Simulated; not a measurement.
## Si on Pb(110): change of the work function

Wanted: Δφ(θ) for Si/Pb(110), starting from the longbridge site.

Main program and level: unnamed code; plane-wave DFT, PBE, built-in PAW, in the first sound run; inputs show where later runs differ.

### Step 1. The starting structure

The cell holds 5 atoms: 5 Pb. Its edges and angles: a = 4.950 Å, b = 3.500 Å, c = 25.000 Å, α = 90.0°, β = 90.0°, γ = 90.0°. Vacuum lies along c.

### Step 2. The clean slab

The bare slab comes first, as the zero from which every change is counted. The two lowest layers are held at bulk places and the upper ones relax. The dipole correction removes the false field that a one-sided slab makes across the periodic vacuum, so each face gets a flat vacuum level of its own.

input.yaml reads:

```yaml
crystal:
  lattice:
    - [4.95, 0.0, 0.0]
    - [0.0, 3.5001785669, 0.0]
    - [0.0, 0.0, 25.0003571337]
  atoms:
    - { symbol: Pb, position: [0.0, 0.0, 0.3599948573] }
    - { symbol: Pb, position: [0.5, 0.5, 0.4299974287] }
    - { symbol: Pb, position: [0.0, 0.0, 0.5] }
    - { symbol: Pb, position: [0.5, 0.5, 0.5700025713] }
    - { symbol: Pb, position: [0.0, 0.0, 0.6400051427] }
kpoints:
  mp_grid: { grid: [6, 9, 1] }
hamiltonian:
  xc: pbe
scf:
  occupations: { method: fermi_dirac, width: 0.1 }
  convergence: { dr2_threshold: 1.0e-08 }
efield:
  axis: 3
  dipole_correction: true
  ramp_position: 0.97
  ramp_width: 0.06
relax:
  f_tol: 0.02
  max_steps: 60
  constraints: [{ sites: [0, 1] }]
output:
  write_potential: true
  write_density: true
  volumetric_format: npy
```

The run is started by

```console
dft run input.yaml --threads 4 --pin off --max-ram 12288MiB --backend cpu --events-out ev --progress --plain --runs-dir out
```

Numbers of over 12 decimals in the logs are rounded to 6 here.

Output:

```text
Engine: dft, aarch64-unknown-linux-gnu
Pseudopotentials: kind: paw
Pseudopotential: Pb, paw, valence charge 14, recommended cutoff 420 eV (normal), Pb.paw
Functional definition: PBE
  parameter kappa = 0.804
  parameter beta = 0.066725
  exchange = pbe_x(kappa = kappa, mu = beta*pi^2/3)
  correlation = pbe_c(beta = beta)
Crystal: 5 atoms, lattice volume = 433.153 Å³
Basis set: ecut = 420 eV, 8469 PW (Γ), exchange–correlation on 72×48×360 points (8 copies of the dense FFT grid, shifted against one another)
Bands: 42, of which v1, the nominal top of the filled ones, is band 35 counted from 1 (34 counted from 0)
Symmetry: 4 space group operations
k-points: 20 of 54
Non-local potential: Pb, projectors of the file, l = 0: 2, l = 1: 2, l = 2: 2, l = 3: 2
PAW form: soft (Blöchl's): semilocal exchange-correlation on the pseudo side does not see the compensation charge
PAW one-centre angular grid: Pb, 590 points (default); XC on 64 Gauss nodes
Initial density: superposition of atomic densities (neutral atoms: chi_scale 0, normalization atom), corrected by the library's trained network
Initial wavefunctions: pseudopotential atomic-orbital guess
Functional: x = pbe(κ = 0.804, μ = 0.219515), c = pbe(β = 0.066725)
SCF iter   1: F=—  HF=-59531.308527 eV  |F-HF|=—  |Δ(HF+E_count)|=         —  Δρ=9.04e-4  dr2=2.51e-2  ethr=1.77e-3  p=0.000 e·Å  D=8.96e-15 V/Å  ΔV_dip=-0.00 eV  dr2_dipole=5.36e-8  V_vac-E_F(+/−)=3.57/3.57 eV  ⟨swp⟩=8.7  Hψ=3744  notcnv=0
efield: sawtooth ramp at fractional position 0.9700 (set: `efield.ramp_position`, or a place that a band, a saddle search or an elastic batch's reference lends), width 0.0600; the density the first Hamiltonian is built on has a dipole p = 0.000 e·Å; the dipole correction subtracts the counter field D = 8.96e-15 V/Å, which shifts the + side's vacuum level by -0.00 eV against the − side's; the planar-averaged density in the ramp window peaks in size at 7.3e-6 e/Å³
preconditioner: auto → LDOS  [metal: Δε(μ)=0.038 eV  Ē_g=15.531 eV  σ=0.100 eV  W_gap=0.09  n_scr=56 (ndim 8)  ℏωp=14.9 eV  f_vac=0.580  D(μ)=3.91/eV (n_scr^D=12)  β→1.0]
SCF iter   2: F=—  HF=-59531.309536 eV  |F-HF|=—  |Δ(HF+E_count)|=   1.01e-3  Δρ=3.46e-4  dr2=5.80e-4  ethr=3.58e-5  p=-0.000 e·Å  D=-2.64e-6 V/Å  ΔV_dip=0.00 eV  dr2_dipole=4.47e-8  V_vac-E_F(+/−)=3.64/3.64 eV  ⟨swp⟩=3.3  Hψ=1795  notcnv=0  defer=1
SCF iter   3: F=—  HF=-59531.309758 eV  |F-HF|=—  |Δ(HF+E_count)|=   2.22e-4  Δρ=2.55e-4  dr2=4.81e-4  ethr=8.28e-7  p=-0.000 e·Å  D=-9.42e-7 V/Å  ΔV_dip=0.00 eV  dr2_dipole=8.87e-10  V_vac-E_F(+/−)=3.66/3.66 eV  ⟨swp⟩=2.2  Hψ=1591  notcnv=0  defer=1
SCF iter   4: F=—  HF=-59531.309639 eV  |F-HF|=—  |Δ(HF+E_count)|=   1.19e-4  Δρ=4.75e-5  dr2=1.80e-5  ethr=6.87e-7  p=-0.000 e·Å  D=-5.70e-7 V/Å  ΔV_dip=0.00 eV  dr2_dipole=1.05e-9  V_vac-E_F(+/−)=3.67/3.67 eV  ⟨swp⟩=2.0  Hψ=1535  notcnv=0  defer=1
SCF iter   5: F=—  HF=-59531.309632 eV  |F-HF|=—  |Δ(HF+E_count)|=   6.63e-6  Δρ=1.89e-5  dr2=2.06e-6  ethr=2.58e-8  p=0.000 e·Å  D=2.22e-7 V/Å  ΔV_dip=-0.00 eV  dr2_dipole=5.69e-13  V_vac-E_F(+/−)=3.67/3.67 eV  ⟨swp⟩=2.0  Hψ=1539  notcnv=0  defer=1
SCF iter   6: F=—  HF=-59531.309660 eV  |F-HF|=—  |Δ(HF+E_count)|=   2.79e-5  Δρ=4.54e-6  dr2=2.53e-7  ethr=2.95e-9  p=0.000 e·Å  D=1.64e-7 V/Å  ΔV_dip=-0.00 eV  dr2_dipole=3.57e-12  V_vac-E_F(+/−)=3.67/3.67 eV  ⟨swp⟩=2.0  Hψ=1545  notcnv=0  defer=1
SCF iter   7: F=—  HF=-59531.309660 eV  |F-HF|=—  |Δ(HF+E_count)|=   1.06e-7  Δρ=1.02e-6  dr2=1.09e-8  ethr=3.62e-10  p=0.000 e·Å  D=4.84e-8 V/Å  ΔV_dip=-0.00 eV  dr2_dipole=1.59e-13  V_vac-E_F(+/−)=3.67/3.67 eV  ⟨swp⟩=2.9  Hψ=1638  notcnv=0  defer=1
SCF iter   8: F=-59531.309660 eV  HF=-59531.309660 eV  |F-HF|=4.37e-11  |Δ(HF+E_count)|=   1.26e-8  Δρ=2.81e-7  dr2=5.90e-10  ethr=1.43e-11  p=0.000 e·Å  D=8.51e-9 V/Å  ΔV_dip=-0.00 eV  dr2_dipole=3.32e-15  V_vac-E_F(+/−)=3.67/3.67 eV  ⟨swp⟩=9.2  Hψ=5533  notcnv=0
SCF 1 converged in 8 iterations: F = -59531.309660 eV  dr2 = 5.90e-10
  greatest PAW one-centre occupation: 0.979 electrons in one spin orbital (limit 2), on the Pb atom at site 4 (counted from 0), in its partial waves of l = 2
relax step   1: F+E_penalty+E_count = -59531.30966026 eV  Δ(F+E_penalty+E_count) = +0.000e0 eV  max|allowed force component| = 3.240e-1 eV/Å  Δτ_max = 0.0000 Å  (8 SCF iters, accepted)
Initial density: handed on by an earlier stage of this run
Initial wavefunctions: those handed on with the density
iter 1 solved again at ethr=1.41e-5 eV; its pass at ethr=3.10e-3 eV (dr2=9.86e-3 eV) is discarded
SCF iter   1: F=—  HF=-59531.335035 eV  |F-HF|=—  |Δ(HF+E_count)|=         —  Δρ=5.66e-4  dr2=1.09e-2  ethr=1.41e-5  p=0.000 e·Å  D=8.07e-8 V/Å  ΔV_dip=-0.00 eV  dr2_dipole=3.39e-3  V_vac-E_F(+/−)=3.68/3.68 eV  ⟨swp⟩=2.0  Hψ=2994  notcnv=0  defer=2
efield: sawtooth ramp at fractional position 0.9700 (set: `efield.ramp_position`, or a place that a band, a saddle search or an elastic batch's reference lends), width 0.0600; the density the first Hamiltonian is built on has a dipole p = 0.000 e·Å; the dipole correction subtracts the counter field D = 8.07e-8 V/Å, which shifts the + side's vacuum level by -0.00 eV against the − side's; the planar-averaged density in the ramp window peaks in size at 4.5e-7 e/Å³
preconditioner: auto → LDOS  [metal: Δε(μ)=0.011 eV  Ē_g=15.551 eV  σ=0.100 eV  W_gap=0.03  n_scr=56 (ndim 8)  ℏωp=14.9 eV  f_vac=0.581  D(μ)=3.94/eV (n_scr^D=12)  β→1.0]
SCF iter   2: F=—  HF=-59531.334228 eV  |F-HF|=—  |Δ(HF+E_count)|=   8.07e-4  Δρ=1.55e-4  dr2=8.50e-4  ethr=1.41e-5  p=-0.002 e·Å  D=-8.05e-4 V/Å  ΔV_dip=0.02 eV  dr2_dipole=2.88e-4  V_vac-E_F(+/−)=3.69/3.67 eV  ⟨swp⟩=1.5  Hψ=848  notcnv=0  defer=2
SCF iter   3: F=—  HF=-59531.334272 eV  |F-HF|=—  |Δ(HF+E_count)|=   4.33e-5  Δρ=1.08e-4  dr2=7.84e-5  ethr=1.21e-6  p=-0.002 e·Å  D=-8.61e-4 V/Å  ΔV_dip=0.02 eV  dr2_dipole=7.25e-6  V_vac-E_F(+/−)=3.69/3.67 eV  ⟨swp⟩=3.0  Hψ=1617  notcnv=0  defer=2
SCF iter   4: F=—  HF=-59531.334250 eV  |F-HF|=—  |Δ(HF+E_count)|=   2.20e-5  Δρ=2.41e-5  dr2=8.84e-6  ethr=1.12e-7  p=-0.002 e·Å  D=-8.13e-4 V/Å  ΔV_dip=0.02 eV  dr2_dipole=1.20e-6  V_vac-E_F(+/−)=3.69/3.67 eV  ⟨swp⟩=2.0  Hψ=1539  notcnv=0  defer=2
SCF iter   5: F=—  HF=-59531.334281 eV  |F-HF|=—  |Δ(HF+E_count)|=   3.18e-5  Δρ=5.79e-6  dr2=4.61e-7  ethr=1.26e-8  p=-0.002 e·Å  D=-7.61e-4 V/Å  ΔV_dip=0.02 eV  dr2_dipole=3.38e-9  V_vac-E_F(+/−)=3.69/3.67 eV  ⟨swp⟩=2.9  Hψ=1583  notcnv=0  defer=2
SCF iter   6: F=—  HF=-59531.334281 eV  |F-HF|=—  |Δ(HF+E_count)|=   7.40e-8  Δρ=2.87e-6  dr2=6.06e-8  ethr=6.59e-10  p=-0.002 e·Å  D=-7.18e-4 V/Å  ΔV_dip=0.02 eV  dr2_dipole=4.79e-9  V_vac-E_F(+/−)=3.69/3.67 eV  ⟨swp⟩=2.8  Hψ=1572  notcnv=0  defer=2
SCF iter   7: F=-59531.334281 eV  HF=-59531.334281 eV  |F-HF|=3.74e-9  |Δ(HF+E_count)|=   2.82e-9  Δρ=5.51e-7  dr2=2.33e-9  ethr=1.43e-11  p=-0.002 e·Å  D=-7.02e-4 V/Å  ΔV_dip=0.02 eV  dr2_dipole=3.54e-10  V_vac-E_F(+/−)=3.69/3.67 eV  ⟨swp⟩=9.9  Hψ=6214  notcnv=0
SCF 2 converged in 7 iterations: F = -59531.334281 eV  dr2 = 2.33e-9
  greatest PAW one-centre occupation: 0.979 electrons in one spin orbital (limit 2), on the Pb atom at site 0 (counted from 0), in its partial waves of l = 2
relax step   2: F+E_penalty+E_count = -59531.33428150 eV  Δ(F+E_penalty+E_count) = -2.462e-2 eV  max|allowed force component| = 9.831e-2 eV/Å  Δτ_max = 0.1002 Å  (7 SCF iters, accepted)
SCF iter   1: F=—  HF=-59531.337286 eV  |F-HF|=—  |Δ(HF+E_count)|=         —  Δρ=2.97e-4  dr2=9.08e-4  ethr=3.44e-5  p=-0.002 e·Å  D=-7.02e-4 V/Å  ΔV_dip=0.02 eV  dr2_dipole=2.04e-4  V_vac-E_F(+/−)=3.69/3.68 eV  ⟨swp⟩=3.8  Hψ=2238  notcnv=0  defer=3
efield: sawtooth ramp at fractional position 0.9700 (set: `efield.ramp_position`, or a place that a band, a saddle search or an elastic batch's reference lends), width 0.0600; the density the first Hamiltonian is built on has a dipole p = -0.002 e·Å; the dipole correction subtracts the counter field D = -7.02e-4 V/Å, which shifts the + side's vacuum level by +0.02 eV against the − side's; the planar-averaged density in the ramp window peaks in size at 5.2e-7 e/Å³
preconditioner: auto → LDOS  [metal: Δε(μ)=0.014 eV  Ē_g=15.566 eV  σ=0.100 eV  W_gap=0.03  n_scr=56 (ndim 8)  ℏωp=14.9 eV  f_vac=0.582  D(μ)=3.95/eV (n_scr^D=12)  β→1.0]
SCF iter   2: F=—  HF=-59531.337177 eV  |F-HF|=—  |Δ(HF+E_count)|=   1.09e-4  Δρ=8.02e-5  dr2=5.76e-5  ethr=1.30e-6  p=-0.003 e·Å  D=-1.13e-3 V/Å  ΔV_dip=0.03 eV  dr2_dipole=3.45e-6  V_vac-E_F(+/−)=3.70/3.67 eV  ⟨swp⟩=2.0  Hψ=1201  notcnv=0  defer=3
SCF iter   3: F=—  HF=-59531.337190 eV  |F-HF|=—  |Δ(HF+E_count)|=   1.26e-5  Δρ=4.85e-5  dr2=1.71e-5  ethr=8.23e-8  p=-0.003 e·Å  D=-1.15e-3 V/Å  ΔV_dip=0.03 eV  dr2_dipole=2.49e-7  V_vac-E_F(+/−)=3.70/3.67 eV  ⟨swp⟩=2.0  Hψ=1555  notcnv=0  defer=3
SCF iter   4: F=—  HF=-59531.337192 eV  |F-HF|=—  |Δ(HF+E_count)|=   2.30e-6  Δρ=1.69e-5  dr2=1.97e-6  ethr=2.44e-8  p=-0.003 e·Å  D=-1.13e-3 V/Å  ΔV_dip=0.03 eV  dr2_dipole=6.23e-9  V_vac-E_F(+/−)=3.70/3.67 eV  ⟨swp⟩=2.0  Hψ=1550  notcnv=0  defer=3
SCF iter   5: F=—  HF=-59531.337224 eV  |F-HF|=—  |Δ(HF+E_count)|=   3.16e-5  Δρ=3.86e-6  dr2=1.31e-7  ethr=2.81e-9  p=-0.003 e·Å  D=-1.11e-3 V/Å  ΔV_dip=0.03 eV  dr2_dipole=2.23e-8  V_vac-E_F(+/−)=3.70/3.67 eV  ⟨swp⟩=2.0  Hψ=1498  notcnv=0  defer=3
SCF iter   6: F=—  HF=-59531.337224 eV  |F-HF|=—  |Δ(HF+E_count)|=   3.14e-8  Δρ=1.68e-6  dr2=2.43e-8  ethr=1.87e-10  p=-0.003 e·Å  D=-1.09e-3 V/Å  ΔV_dip=0.03 eV  dr2_dipole=2.19e-10  V_vac-E_F(+/−)=3.70/3.67 eV  ⟨swp⟩=2.0  Hψ=1549  notcnv=0  defer=3
SCF iter   7: F=-59531.337224 eV  HF=-59531.337224 eV  |F-HF|=1.80e-9  |Δ(HF+E_count)|=   5.62e-9  Δρ=3.54e-7  dr2=1.12e-9  ethr=1.43e-11  p=-0.003 e·Å  D=-1.09e-3 V/Å  ΔV_dip=0.03 eV  dr2_dipole=1.92e-10  V_vac-E_F(+/−)=3.70/3.67 eV  ⟨swp⟩=9.5  Hψ=5708  notcnv=0
SCF 3 converged in 7 iterations: F = -59531.337224 eV  dr2 = 1.12e-9
relax step   3: F+E_penalty+E_count = -59531.33722378 eV  Δ(F+E_penalty+E_count) = -2.942e-3 eV  max|allowed force component| = 1.296e-2 eV/Å  Δτ_max = 0.0374 Å  (7 SCF iters, accepted)
NSCF: frozen V_eff on 20 k-points
the band table was solved once a step of the walk had ended and its energy, with any forces and stress, was formed, with the checks that follow a solve (4236 applications of the Hamiltonian). They found nothing against the state; the energy, forces and stress were not computed again (output.eigenvalues in the input reference)
WARN: The output density's exchange-correlation potential varies sharply where the density is thin. Do not read a vacuum level from v_tot or v_xc, or from such a field of the output density. On a cell that repeats whose density bears no net charge and no dipole along the vacuum's axis use v_es (v_loc + v_h of the components); under efield.dipole_correction with no amplitude use v_es + v_field, which holds any externa [...]
SCF converged after 7 iterations
Free energy (F): -59531.337224 eV
Harris-Foulkes:  -59531.337224 eV  (|F-HF|=1.80e-9)
Internal energy: -59531.217608 eV  (E = F + TS)
E sigma→0 (E₀):  -59531.277416 eV
Entropy (-TS):   -0.119615 eV (-23.923 meV/atom)
Fermi energy:    1.449110 eV
Dipole field:    D = -0.001073 V/Å  (p = -0.002570 e·Å, saw-weighted, corrected)
Work function:   Φ+ = 3.6981 eV   Φ− = 3.6713 eV
Levels:          The Fermi level and band energies are counted from a zero that moves with the ramp; work functions are not
--- Per-component energies (eV) ---
  E_band       = -846.001258
  E_kinetic    = 1441.341269
  E_local      = -50659.056200  (includes V_loc(G=0)·N_el)
  E_nonlocal   = 1747.590114
  E_hartree    = 24478.520930
  E_xc         = -1101.375292
  E_vxc        = -658.990617  (∫ρ·V_xc dr)
  E_paw        = -52027.904077  (= ΣΔE_a)
  E_vpaw       = -1673.925556  (= ΣTr[D̂ρ^β])
  E_aug_tail   = 0.000243  (compensation charges beyond the density's cutoff)
  E_efield     = 0.000001  (sawtooth field / dipole correction)
  E_vefield    = 0.001088  (∫n·V_field dr)
  E_ewald      = 16589.665404
  E_smearing   = -0.119615  (= −TS)
  E_closure    = 0.000000  (closes the sum)
  Σ components = -59531.337224   (vs F -59531.337224, Δ=0.00e0)
--- Forces (eV/Å), atoms counted from 1 ---
  atom   1  Pb     0.00000000     0.00000000     0.22668086
  atom   2  Pb     0.00000000     0.00000000    -0.22507630
  atom   3  Pb     0.00000000     0.00000000    -0.01295983
  atom   4  Pb     0.00000000     0.00000000     0.00259873
  atom   5  Pb     0.00000000     0.00000000     0.00875680
  max |Σ_I F_I| component: 2.61e-7 eV/Å
--- Band table (eV; the first three rows and the last of 20) ---
  k-point 0: bands = [... 31 lower, -0.0954, 0.0669, 0.5492, 1.9367, 2.0225, 2.2347, 3.9987, 4.3182, ... 3 higher]
  k-point 1: bands = [... 31 lower, 0.0817, 0.1172, 0.6413, 1.9788, 2.1630, 2.3799, 2.7503, 3.7768, ... 3 higher]
  k-point 2: bands = [... 31 lower, 0.0167, 0.5267, 0.6002, 1.1348, 2.0372, 2.1432, 2.5579, 2.8464, ... 3 higher]
  k-point 19: bands = [... 31 lower, -2.0262, -1.0827, -0.9651, 0.2260, 0.8160, 0.8752, 2.4011, 2.8905, ... 3 higher]
--- Relaxed structure (3 steps of the walk, 3 accepted, 0 SCFs on fresh bases) ---
  F+E_penalty+E_count = -59531.33722378 eV   max|allowed force component| = 1.296e-2 eV/Å
  atoms:
    - { symbol: Pb, position: [0.0, 0.0, 0.359995] }
    - { symbol: Pb, position: [0.5, 0.5, 0.429997] }
    - { symbol: Pb, position: [0.0, 0.0, 0.500185] }
    - { symbol: Pb, position: [0.5, 0.5, 0.575207] }
    - { symbol: Pb, position: [0.0, 0.0, 0.637503] }
```

The job ended after 27 s (4 threads of Arm Neoverse V1, shared host; peak memory 0.87 GiB).

The steps of the relaxation:

| step | energy less that of the first step (eV) | largest force component (eV/Å) |
| --- | --- | --- |
| 1 | 0.0000 | 0.3240 |
| 2 | -0.0246 | 0.0983 |
| 3 | -0.0276 | 0.0130 |

The run keeps the 4 symmetry operations that it works with, so distortions that break them were not tested.

The atoms that moved most (Å):

| atom | dx | dy | dz | length |
| --- | --- | --- | --- | --- |
| Pb4 | 0.000 | 0.000 | 0.130 | 0.130 |
| Pb5 | 0.000 | 0.000 | -0.063 | 0.063 |

The relaxed structure:

```xyz
5
Lattice="4.9500 0.0000 0.0000 0.0000 3.5002 0.0000 0.0000 0.0000 25.0004" Properties=species:S:1:pos:R:3
Pb    0.0000    0.0000    9.0000
Pb    2.4750    1.7501   10.7501
Pb    0.0000    0.0000   12.5048
Pb    2.4750    1.7501   14.3804
Pb    0.0000    0.0000   15.9378
```

Numbers from this step:

* energy at zero smearing: -59531.2774 eV
* work function, upper face: 3.698 eV
* work function, lower face: 3.671 eV
* dipole along the normal: -0.002570 e·Å
* step between the vacuum levels: 0.02684 eV

Running mean over 1.75 Å of the planar mean; the ramp of the sawtooth is left out. The electron's electrostatic potential energy less the Fermi level by z:

| z (Å) | electron's electrostatic potential energy less the Fermi level (eV) |
| --- | --- |
| 3.5 | 3.67 |
| 4.0 | 3.67 |
| 4.5 | 3.67 |
| 5.0 | 3.67 |
| 5.5 | 3.66 |
| 6.0 | 3.63 |
| 6.5 | 3.53 |
| 7.0 | 3.22 |
| 7.5 | 2.09 |
| 8.0 | -0.316 |
| 8.5 | -2.93 |
| 9.0 | -4.77 |
| 9.5 | -5.33 |
| 10.0 | -5.44 |
| 10.5 | -5.45 |
| 11.0 | -5.45 |
| 11.5 | -5.47 |
| 12.0 | -5.47 |
| 12.5 | -5.33 |
| 13.0 | -4.96 |
| 13.5 | -4.88 |
| 14.0 | -5.13 |
| 14.5 | -6.00 |
| 15.0 | -6.43 |
| 15.5 | -6.25 |
| 16.0 | -5.09 |
| 16.5 | -2.71 |
| 17.0 | 0.0124 |
| 17.5 | 2.34 |
| 18.0 | 3.31 |
| 18.5 | 3.58 |
| 19.0 | 3.66 |
| 19.5 | 3.69 |
| 20.0 | 3.69 |
| 20.5 | 3.70 |
| 21.0 | 3.70 |
| 21.5 | 3.70 |

The relaxation took 3 steps and lowered the energy by 0.028 eV; the largest force on the free atoms ends at 0.013 eV/Å.

The work function of the upper face is 3.70 eV.

(Part 1 of 5 ends here.)

[Logs are printed without paths, hosts, clocks, repeated set-up lines and the standing remarks that a program may print on its own settings, such as how far it seeks lower states.]

[Hosts, paths, dates, database ids (printed as entryN), source tags and the programs' standing remarks are cut or masked in the printed files.]

[Maps of the electrostatic potential energy from the program leave out the sawtooth potential of an applied field or a dipole correction, so their vacuum need not be flat; planar profiles and work functions include it.]
